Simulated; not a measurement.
**Quasiparticle gap of BiAs (buckled honeycomb monolayer)**

How far does one-shot GW move the PBEsol gap of BiAs (buckled honeycomb monolayer)?

Calculated with an electronic-structure code; PBEsol, then G0W0 on it, plane waves, PAW.

## (1) The structure

The cell holds 2 atoms: 1 As and 1 Bi. Cell: a = 3.847 Å, b = 3.847 Å, c = 30.100 Å, α = 90.0°, β = 90.0°, γ = 120.0°. Vacuum lies along c.

The start is a generated structure, not a measured one. Spin-orbit coupling is left out unless a step names it. The Coulomb interaction is cut off across the vacuum.

## (2) Relaxing the structure

Gaps follow bond lengths, so the structure is brought to rest first.

This step: DFT, PBEsol, plane waves, PAW; PAW set soft_1.

input.yaml reads:

```yaml
crystal:
  lattice:
    - [3.847154442, 0.0, 0.0]
    - [-1.923577221, 3.3317334791, 0.0]
    - [0.0, 0.0, 30.1]
  atoms:
    - { symbol: As, position: [0.3333333333, 0.6666666667, 0.4757597097] }
    - { symbol: Bi, position: [0.6666666667, 0.3333333333, 0.5242402903] }
  periodic: [true, true, false]
kpoints:
  mp_grid: { grid: [6, 6, 1] }
hamiltonian:
  xc: pbesol
  pseudopotentials: { kind: paw, paw: { folder: soft_1 }, xc_functional: pbe }
scf:
  occupations: { method: fermi_dirac, width: 0.02 }
relax:
  f_tol: 0.01
  max_steps: 100
  cell: {}
```

Command:

```bash
$ dft run input.yaml --threads 4 --pin off --max-ram 17510MiB --backend cpu --events-out ev --progress --plain --runs-dir out
```

Numbers of over 12 decimals in the logs are rounded to 6 here.

Output:

```text
Engine: dft, x86_64-unknown-linux-gnu
Pseudopotentials: kind: paw
Pseudopotential: As, paw, valence charge 15, recommended cutoff 420 eV (normal), soft_1/As.paw
Pseudopotential: Bi, paw, valence charge 15, recommended cutoff 420 eV (normal), soft_1/Bi.paw
Functional definition: PBEsol
  exchange = pbesol_x
  correlation = pbesol_c
Crystal: 2 atoms, lattice volume = 385.813 Å³
Basis set: ecut = 420 eV, 7517 PW (Γ), exchange–correlation on 54×54×432 points (8 copies of the dense FFT grid, shifted against one another)
Bands: 19, of which v1, the nominal top of the filled ones, is band 15 counted from 1 (14 counted from 0)
Symmetry: 6 space group operations
Space group: P3m1 (ITA 156), of the structure as read, at distance tolerance 7.3e-5 Å
k-points: 7 of 36 (time reversal used)
Non-local potential: As, projectors of the file, l = 0: 2, l = 1: 2, l = 2: 3, l = 3: 1
Non-local potential: Bi, projectors of the file, l = 0: 2, l = 1: 2, l = 2: 2, l = 3: 1
PAW form: soft (Blöchl's): semilocal exchange-correlation on the pseudo side does not see the compensation charge
PAW frozen core: As, regenerated for the run's functional, and the local potential with it (the file was generated under x = pbe(κ = 0.804, μ = 0.219515), c = pbe(β = 0.066725))
PAW frozen core: Bi, regenerated for the run's functional, and the local potential with it (the file was generated under x = pbe(κ = 0.804, μ = 0.219515), c = pbe(β = 0.066725))
PAW one-centre angular grid: As, 590 points (default); XC on 64 Gauss nodes
PAW one-centre angular grid: Bi, 590 points (default); XC on 64 Gauss nodes
Initial density: superposition of atomic densities (neutral atoms: chi_scale 0, normalization atom)
Initial wavefunctions: pseudopotential atomic-orbital guess
Functional: x = pbesol(κ = 0.804, μ = 0.123457), c = pbesol(β = 0.046)
SCF iter   1: F=—  HF=-17057.215797 eV  |F-HF|=—  |Δ(HF+E_count)|=         —  Δρ=1.09e-2  dr2=1.47e0  ethr=3.10e-3  ⟨swp⟩=14.0  Hψ=1131  notcnv=0
preconditioner: auto → none  [insulator: Δε(μ)=1.591 eV  Ē_g=9.360 eV  σ=0.020 eV  W_gap=1.00  n_scr=16 (ndim 8)  ℏωp=6.0 eV  f_vac=0.797  D(μ)=0.00/eV (n_scr^D=0)  ε∞_Penn≈1.4]
SCF iter   2: F=—  HF=-17058.220876 eV  |F-HF|=—  |Δ(HF+E_count)|=    1.01e0  Δρ=1.50e-2  dr2=1.13e1  ethr=3.10e-3  ⟨swp⟩=6.1  Hψ=415  notcnv=0  recentre
SCF iter   3: F=—  HF=-17057.048021 eV  |F-HF|=—  |Δ(HF+E_count)|=    1.17e0  Δρ=6.72e-3  dr2=4.34e-1  ethr=3.10e-3  ⟨swp⟩=4.7  Hψ=454  notcnv=0
SCF iter   4: F=—  HF=-17056.987612 eV  |F-HF|=—  |Δ(HF+E_count)|=   6.04e-2  Δρ=2.96e-3  dr2=2.54e-2  ethr=1.45e-3  ⟨swp⟩=3.3  Hψ=202  notcnv=0
SCF iter   5: F=—  HF=-17056.983550 eV  |F-HF|=—  |Δ(HF+E_count)|=   4.06e-3  Δρ=3.98e-4  dr2=2.14e-3  ethr=8.45e-5  ⟨swp⟩=4.7  Hψ=289  notcnv=0
SCF iter   6: F=—  HF=-17056.983264 eV  |F-HF|=—  |Δ(HF+E_count)|=   2.86e-4  Δρ=1.99e-4  dr2=5.92e-5  ethr=7.15e-6  ⟨swp⟩=2.7  Hψ=242  notcnv=0
SCF iter   7: F=—  HF=-17056.983311 eV  |F-HF|=—  |Δ(HF+E_count)|=   4.63e-5  Δρ=6.77e-5  dr2=8.53e-6  ethr=1.97e-7  ⟨swp⟩=3.0  Hψ=271  notcnv=0
SCF iter   8: F=—  HF=-17056.983313 eV  |F-HF|=—  |Δ(HF+E_count)|=   2.15e-6  Δρ=1.17e-5  dr2=5.73e-7  ethr=2.84e-8  ⟨swp⟩=3.6  Hψ=279  notcnv=0
SCF iter   9: F=—  HF=-17056.983313 eV  |F-HF|=—  |Δ(HF+E_count)|=   2.81e-8  Δρ=4.19e-6  dr2=1.35e-7  ethr=3.33e-10  ⟨swp⟩=7.1  Hψ=604  notcnv=0
SCF iter  10: F=-17056.983313 eV  HF=-17056.983313 eV  |F-HF|=3.67e-10  |Δ(HF+E_count)|=   1.52e-9  Δρ=4.21e-7  dr2=6.96e-10  ethr=3.33e-10  ⟨swp⟩=5.0  Hψ=436  notcnv=0
SCF 1 converged in 10 iterations: F = -17056.983313 eV  dr2 = 6.96e-10
  greatest PAW one-centre occupation: 0.999 electrons in one spin orbital (limit 2), on the As atom at site 0 (counted from 0), in its partial waves of l = 2
relax step   1: F+E_penalty+E_count = -17056.98331284 eV  Δ(F+E_penalty+E_count) = +0.000e0 eV  max|allowed force component| = 1.300e0 eV/Å  Δτ_max = 0.0000 Å  P = +2.384 N/m  Ω = 385.813 Å³  fix = [c, alpha, beta]  reactions: c +0.000 N/m  (10 SCF iters, dr2 threshold 1.00e-7 eV, accepted)
[...]
relax step   2: F+E_penalty+E_count = -17056.70768444 eV  Δ(F+E_penalty+E_count) = +2.756e-1 eV  max|allowed force component| = 2.214e0 eV/Å  Δτ_max = 0.1950 Å  P = -1.151 N/m  Ω = 389.855 Å³  energy of the carried Pulay correction = -6.479e-5 eV  fix = [c, alpha, beta]  (8 SCF iters, dr2 threshold 2.00e-7 eV, rejected (line search))
[...]
relax step   3: F+E_penalty+E_count = -17057.06903443 eV  Δ(F+E_penalty+E_count) = -8.572e-2 eV  max|allowed force component| = 3.054e-1 eV/Å  Δτ_max = 0.0640 Å  P = +0.130 N/m  Ω = 396.340 Å³  energy of the carried Pulay correction = -1.673e-4 eV  fix = [c, alpha, beta]  reactions: c +0.000 N/m  (11 SCF iters, accepted)
[...]
relax step   4: F+E_penalty+E_count = -17057.07557121 eV  Δ(F+E_penalty+E_count) = -6.537e-3 eV  max|allowed force component| = 4.402e-2 eV/Å  Δτ_max = 0.0161 Å  P = +0.144 N/m  Ω = 399.716 Å³  energy of the carried Pulay correction = -2.200e-4 eV  fix = [c, alpha, beta]  reactions: c +0.000 N/m  (6 SCF iters, dr2 threshold 2.00e-7 eV, accepted)
[...]
relax step   5: F+E_penalty+E_count = -17057.07616760 eV  Δ(F+E_penalty+E_count) = -5.964e-4 eV  max|allowed force component| = 1.026e-2 eV/Å  Δτ_max = 0.0048 Å  P = +0.052 N/m  Ω = 402.042 Å³  energy of the carried Pulay correction = -2.561e-4 eV  fix = [c, alpha, beta]  reactions: c +0.000 N/m  (6 SCF iters, dr2 threshold 1.21e-7 eV, accepted)
[...]
relax step   6: F+E_penalty+E_count = -17057.07619506 eV  Δ(F+E_penalty+E_count) = -2.746e-5 eV  max|allowed force component| = 4.361e-3 eV/Å  Δτ_max = 0.0003 Å  P = +0.009 N/m  Ω = 402.696 Å³  energy of the carried Pulay correction = -2.662e-4 eV  fix = [c, alpha, beta]  reactions: c +0.000 N/m  (6 SCF iters, dr2 threshold 6.57e-9 eV, accepted)
[...]
relax step   7: F+E_penalty+E_count = -17057.07646533 eV  Δ(F+E_penalty+E_count) = -2.703e-4 eV  max|allowed force component| = 4.258e-3 eV/Å  Δτ_max = 0.0000 Å  P = +0.010 N/m  Ω = 402.696 Å³  fix = [c, alpha, beta]  reactions: c +0.000 N/m  stress off target by 9.75e-3 N/m on what of the cell is left free  SCF on the basis re-selected at this cell (its energy is not comparable with the rows above)  (8 SCF iters)
basis re-selected at this cell: Δ(F+E_penalty+E_count) = -2.703e-4 eV, ΔP = +0.001 N/m vs the last step (what re-selecting the basis moved, of the pressure what is left beyond the Pulay correction that the steps carried, after the strain that the cell walked since its last selection, with what the two solves' SCF thresholds leave and, on support functions, any second-order correction that the steps lacked; it is no m [...]
SCF converged after 8 iterations
Free energy (F): -17057.076465 eV
Harris-Foulkes:  -17057.076465 eV  (|F-HF|=2.25e-8)
Internal energy: -17057.076465 eV  (E = F + TS)
E sigma→0 (E₀):  -17057.076465 eV
Fermi energy:    -4.203197 eV
--- Per-component energies (eV) ---
  E_band       = -768.433413
  E_kinetic    = 350.995975
  E_local      = -42827.756883  (includes V_loc(G=0)·N_el)
  E_nonlocal   = 18.478314
  E_hartree    = 21150.991354
  E_xc         = -218.948680
  E_vxc        = -202.698656  (∫ρ·V_xc dr)
  E_paw        = -12480.953383  (= ΣΔE_a)
  E_vpaw       = -409.435206  (= ΣTr[D̂ρ^β])
  E_aug_tail   = 0.000204  (compensation charges beyond the density's cutoff)
  E_ewald      = 16949.060409
  E_core_change = 1.056224  (= ΣΔE_core)
  E_smearing   = -0.000000  (= −TS)
  E_closure    = 0.000000  (closes the sum)
  Σ components = -17057.076465   (vs F -17057.076465, Δ=0.00e0)
--- Forces (eV/Å), atoms counted from 1 ---
  atom   1  As     0.00000000     0.00000000    -0.00425776
  atom   2  Bi     0.00000000    -0.00000000     0.00425784
  max |Σ_I F_I| component: 7.72e-8 eV/Å
--- 2D stress c σ (N/m, compression-positive) ---
        0.009752      -0.000000       0.000000
       -0.000000       0.009752      -0.000000
        0.000000      -0.000000       0.000000
  P = ½ c Tr σ = 0.0098 N/m
--- Relaxed structure (6 steps of the walk, 5 accepted, 1 SCFs on fresh bases) ---
  F+E_penalty+E_count = -17057.07646533 eV   max|allowed force component| = 4.258e-3 eV/Å   (the final SCF, on the basis selected at the relaxed cell)
  cell:  # Å, volume = 402.6962 Å³
    - [3.930431, 0.0, 0]
    - [-1.965216, 3.403853, 0]
    - [0, 0, 30.1]
  atoms:
    - { symbol: As, position: [0.333333, 0.666667, 0.474336] }
    - { symbol: Bi, position: [0.666667, 0.333333, 0.525664] }
```

Elapsed: 6.5 s, on 4 threads of Intel Xeon 6975P-C (Granite Rapids), shared host; peak memory 0.66 GiB; 21 s of CPU time.

Step by step:

```
step  energy less that of the first step (eV)  largest force component (eV/Å)  volume (Å³)
   1                                   0.0000                          1.3000       385.81
   2                                   0.2756                          2.2144       389.86
   3                                  -0.0857                          0.3054       396.34
   4                                  -0.0923                          0.0440       399.72
   5                                  -0.0929                          0.0103       402.04
   6                                  -0.0929                          0.0044       402.70
  7*                                  -0.0932                          0.0043       402.70
```

Relaxation steps marked * repeat the geometry before them on a plane-wave basis chosen anew for their cell, so energy and pressure can jump there. Relaxation step 2 was tried and not accepted.

The run keeps the 6 symmetry operations that it works with, so distortions that break them were not tested.

```
cell as run  before  after  change
      a (Å)   3.847  3.930  +2.2 %
      b (Å)   3.847  3.930  +2.2 %
```

The atoms that moved most (Å, along periodic axes as changes of fractional coordinates times the final cell, across vacuum about the mean position):

```
atom     dx     dy      dz  length
 As1  0.000  0.000  -0.043   0.043
 Bi2  0.000  0.000   0.043   0.043
```

The relaxed structure:

```cif
data_structure
_symmetry_space_group_name_H-M 'P 1'
_symmetry_Int_Tables_number 1
_cell_length_a 3.9304
_cell_length_b 3.9304
_cell_length_c 30.1000
_cell_angle_alpha 90.000
_cell_angle_beta 90.000
_cell_angle_gamma 120.000
_cell_volume 402.70
loop_
_atom_site_label
_atom_site_type_symbol
_atom_site_fract_x
_atom_site_fract_y
_atom_site_fract_z
_atom_site_occupancy
As1 As 0.33333 0.66667 0.47434 1
Bi2 Bi 0.66667 0.33333 0.52566 1
```

## (3) Bands along the symmetry lines

Levels along a band path, at the cheap level, show where the edges lie and whether the meshes to come will hold them.

The cell differs from the one that the last finished run ended in (c 30.100 → 26.300 Å).

input.yaml reads:

```yaml
crystal:
  lattice:
    - [3.9304314177, 0.0, 0.0]
    - [-1.9652157088, 3.4038534556, 0.0]
    - [0.0, 0.0, 26.3]
  atoms:
    - { symbol: As, position: [0.3333333333, 0.6666666667, 0.4706278333] }
    - { symbol: Bi, position: [0.6666666667, 0.3333333333, 0.5293721667] }
  periodic: [true, true, false]
kpoints:
  mp_grid: { grid: [6, 6, 1] }
  band_path:
    path:
      - [0, 0, 0]
      - [0.5, 0, 0]
      - [0.3333333333333, 0.3333333333333, 0]
      - [0, 0, 0]
    npoints: 10
hamiltonian:
  xc: pbesol
  pseudopotentials: { kind: paw, paw: { folder: soft_1 }, xc_functional: pbe }
scf:
  occupations: { method: fermi_dirac, width: 0.02 }
  n_extra_bands: 4
output:
  eigenvalues: true
  forces: true
  stress: true
  write_density: true
  write_potential: true
  elf: true
  volumetric_format: npy
```

Output:

```text
[...]
Crystal: 2 atoms, lattice volume = 351.858 Å³
Basis set: ecut = 420 eV, 6951 PW (Γ), exchange–correlation on 54×54×360 points (8 copies of the dense FFT grid, shifted against one another)
Bands: 19, of which v1, the nominal top of the filled ones, is band 15 counted from 1 (14 counted from 0)
Symmetry: 6 space group operations
[...]
k-points: 7 of 36 (time reversal used)
[...]
SCF iter   1: F=—  HF=-17057.313429 eV  |F-HF|=—  |Δ(HF+E_count)|=         —  Δρ=1.10e-2  dr2=1.63e0  ethr=3.10e-3  ⟨swp⟩=13.6  Hψ=1126  notcnv=0
[...]
SCF iter  10: F=-17057.076463 eV  HF=-17057.076463 eV  |F-HF|=2.44e-10  |Δ(HF+E_count)|=   6.74e-9  Δρ=5.51e-7  dr2=1.54e-9  ethr=3.33e-10  ⟨swp⟩=11.6  Hψ=903  notcnv=0
SCF 1 converged in 10 iterations: F = -17057.076463 eV  dr2 = 1.54e-9
[...]
NSCF: frozen V_eff on 31 k-points
SCF converged after 10 iterations
Free energy (F): -17057.076463 eV
[...]
Internal energy: -17057.076463 eV  (E = F + TS)
E sigma→0 (E₀):  -17057.076463 eV
Fermi energy:    -4.203141 eV
[...]
--- Forces (eV/Å), atoms counted from 1 ---
  atom   1  As    -0.00000000     0.00000000    -0.00426026
  atom   2  Bi     0.00000000     0.00000000     0.00426252
  max |Σ_I F_I| component: 2.26e-6 eV/Å
--- 2D stress c σ (N/m, compression-positive) ---
        0.009783      -0.000000       0.000000
       -0.000000       0.009783       0.000000
        0.000000       0.000000       0.000000
  P = ½ c Tr σ = 0.0098 N/m
--- Band table (eV; the first three rows and the last of 7) ---
  k-point 0: bands = [... 11 lower, -12.5389, -5.4841, -4.7689, -4.7689, -3.6510, -1.4671, -1.4671, -0.7593]
  k-point 1: bands = [... 11 lower, -12.5989, -6.7059, -5.3841, -5.3180, -3.0379, -1.5828 (-1.5828°), -1.0388, -0.3206]
  k-point 2: bands = [... 11 lower, -13.1745, -8.0513, -6.0885, -5.7855, -3.5323, -1.5205, -0.7854, 0.4917]
  k-point 6: bands = [... 11 lower, -14.5921, -8.5582, -6.8718, -6.7284, -3.1695, -1.3249, -0.7135, 2.2115]
  ° read free of the cell's end (the report's vacuum.weakly_bound_levels)
```

The job ended after 2.1 s (4 threads; peak memory 0.63 GiB).

In the SCF lines HF is the Harris–Foulkes energy and dr2 the Hartree energy of the density residual, in eV; the loop may stop once dr2 is under the threshold and the program's other checks hold. Hψ counts applications of the Hamiltonian.

Numbers from this step:

| Property | Result |
| --- | --- |
| filled bands | 15 |
| gap | 1.118 eV |
| valence top at | Γ |
| conduction bottom at | Γ |
| least direct gap | 1.118 eV |
| cell height | 26.3 Å |
| thickness between outer atoms | 1.545 Å |
| ionisation potential (top face) | 4.297 eV |
| electron affinity (top face) | 3.179 eV |

The gap is direct, at Γ.

The electronic bands at the labelled points (eV, zero at the top of the highest nominally filled band):

```
  point  band 12  band 13  band 14  band 15  band 16  band 17  band 18  band 19
      Γ    -7.77    -0.72     0.00     0.00     1.12     3.30     3.30     4.01
halfway    -8.01    -2.81    -0.97    -0.67     1.29     3.46     3.93     4.82
      M    -9.24    -3.37    -1.68    -1.62     1.61     2.70     3.96     5.51
halfway    -9.38    -3.46    -2.27    -1.68     2.10     3.17     3.45     5.98
      K    -9.82    -3.79    -2.10    -1.96     1.60     3.44     4.06     6.98
halfway    -8.15    -2.82    -1.98    -0.64     2.12     3.04     3.80     5.08
      Γ    -7.77    -0.72     0.00     0.00     1.12     3.30     3.30     4.01
```

The electronic bands as a text plot (rows in eV, shown from -8.0 to 4.0 only):

```
    3.8 |+    ++++++++++++++++++++  ++++       ++++++++++++++   +
    3.3 |+++++++++++++++          +++++++++++++     ++       ++++
    2.8 |   ++          +++++++++++            +++++  +++++++
    2.3 |                       ++++           ++++++++++++++
    1.8 |   ++++++        ++++++    +++++++++++              +++
    1.3 |+++      ++++++++                                      +
    0.8 |
    0.3 |
   -0.2 |*******                                           ******
   -0.7 |*************                            ***************
   -1.2 |   **      ******                   *****    ***  **
   -1.7 |     **        *********************       **   **
   -2.2 |       **                ***********         ***
   -2.7 |         **                         *********
   -3.2 |           ****************         *****
   -3.7 |                           *********
   -4.2 |
   -4.7 |
   -5.2 |
   -5.7 |
   -6.2 |
   -6.7 |
   -7.2 |
   -7.7 |*********                                    ***********
         Γ                   M           K                      Γ
```

ELF in the ca plane at fractional y = 0.333, with atoms of Bi within 0.2 Å of it. It is the smooth field of the valence electrons, not physical close to the nuclei.

Ten even steps from '0' (0.00) to '9' (0.72), each cell a mean:
```
00000000000000001245665556788642000000000000
00000000000000000012444434689974200000000000
00000000000000000001344211579985310000000000
00000000000000000001344221479986310000000000
00000000000000000012444434689974200000000000
00000000000000001235565556788742100000000000
00000000000000024677776555554210000000000000
00000000000000136898876532110000000000000000
00000000000000146898876432110000000000000000
00000000000000124678776544543210000000000000
```
Columns run along c (16.0 Å, from fractional 0.20 to 0.80 of the cell), rows up along a (3.9 Å). Atoms in or near the plane, at fractional coordinates: Bi at (0.53, 0.67).

Electrostatic potential energy in the ca plane at fractional y = 0.333, with atoms of Bi within 0.2 Å of it. With pseudopotentials it is smooth inside the atoms' cores, unlike the true potential.

Values in eV, 6 rows by 16 columns, each cell a mean:
```
  0   0   0   0   0   0  -1  -4 -23 -21  -3  -1   0   0   0   0
  0   0   0   0   0   0   0  -7 -40 -38  -5  -1   0   0   0   0
  0   0   0   0   0   0   0  -6 -38 -36  -4  -1   0   0   0   0
  0   0   0   0   0   0  -1  -4 -14 -13  -2  -1   0   0   0   0
  0   0   0   0   0   0  -2  -6  -4  -3  -1  -1   0   0   0   0
  0   0   0   0   0   0  -2  -5  -4  -4  -1  -1   0   0   0   0
```
Columns run along c (16.0 Å, from fractional 0.20 to 0.80 of the cell; values clipped at the 3rd and 97th percentile), rows up along a (3.9 Å). Atoms in or near the plane, at fractional coordinates: Bi at (0.53, 0.67).

(Continued in part 2 of 2.)

[Paths, hosts, dates, memory and timing lines, banners, echoed tables and standing remarks are left out of the program output.]

[Logs are printed without paths, hosts, clocks, repeated set-up lines and the standing remarks that a program may print on its own settings, such as how far it seeks lower states.]

[Runs of the session that timed out or met a known fault of the program may be left out.]

[Cells called generated may have been cut or substituted from an entry of the Crystallography Open Database or the Materials Project.]

[Hosts, paths, dates, database ids (printed as entryN), source tags and the programs' standing remarks are cut or masked in the printed files.]
